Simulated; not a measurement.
The compound is IrS2 (1T sheet).

The cell holds 3 atoms: 1 Ir and 2 S. Cell: a = 3.514 Å, b = 3.514 Å, c = 29.617 Å, α = 90.0°, β = 90.0°, γ = 120.0°. Vacuum lies along c.

```xyz
3
Lattice="0.0000 2.4848 2.4848 2.4848 -2.4848 0.0000 17.0995 17.0995 -17.0995" Properties=species:S:1:pos:R:3
Ir    5.4584    5.4584   -5.4584
S     7.7894    5.3046   -5.3046
S     5.6122    5.6122   -3.1274
```

The structure was relaxed with LDA. The structure was generated from a model, not taken from a measurement. The runs that relaxed it are not among those shown. The program's search for lower electronic states was switched off, so nothing shows that the state found is the lowest. Spin-orbit coupling is left out unless a run names it. PAW set soft_2, made with PBE.

A constrained-RPA run (non-magnetic LDA; Ir t2g + anion p, bands v9 to v1, 6×6×1 mesh, medium accuracy) builds 9 functions on bands 7.3 eV wide, with 17.0 electrons in the window. The bare on-site interaction is 14.2 eV and the bare J 0.58 eV.

Question: Estimate U, U′ and J.

On the Ir t2g shell, U = 3.75 eV (26 % of the bare value), U′ = 2.90 eV, J = 0.41 eV.

The parent state is non-magnetic and the interaction static (zero frequency); U depends on the window and the orbitals, so it belongs to this model alone. Spin-orbit coupling, which is strong for atoms this heavy, is left out. A window that holds the anion p bands defines a model with explicit ligands; its U belongs to that model and is not the U of DFT+U.

The run (SCF and constrained RPA, LDA, IrS2, 3 atoms, k-mesh 12×12×1, cutoff 420 eV, screening k-mesh 6×6×1) took 4.2 min on 4 threads of Arm Neoverse V2, shared host.

[Paths, hosts, dates, memory and timing lines, banners, echoed tables and standing remarks are left out of the program output.]

[Logs are printed without paths, hosts, clocks, repeated set-up lines and the standing remarks that a program may print on its own settings, such as how far it seeks lower states.]

[Runs of the session that timed out or met a known fault of the program may be left out.]

[Hosts, paths, dates, database ids (printed as entryN), source tags and the programs' standing remarks are cut or masked in the printed files.]
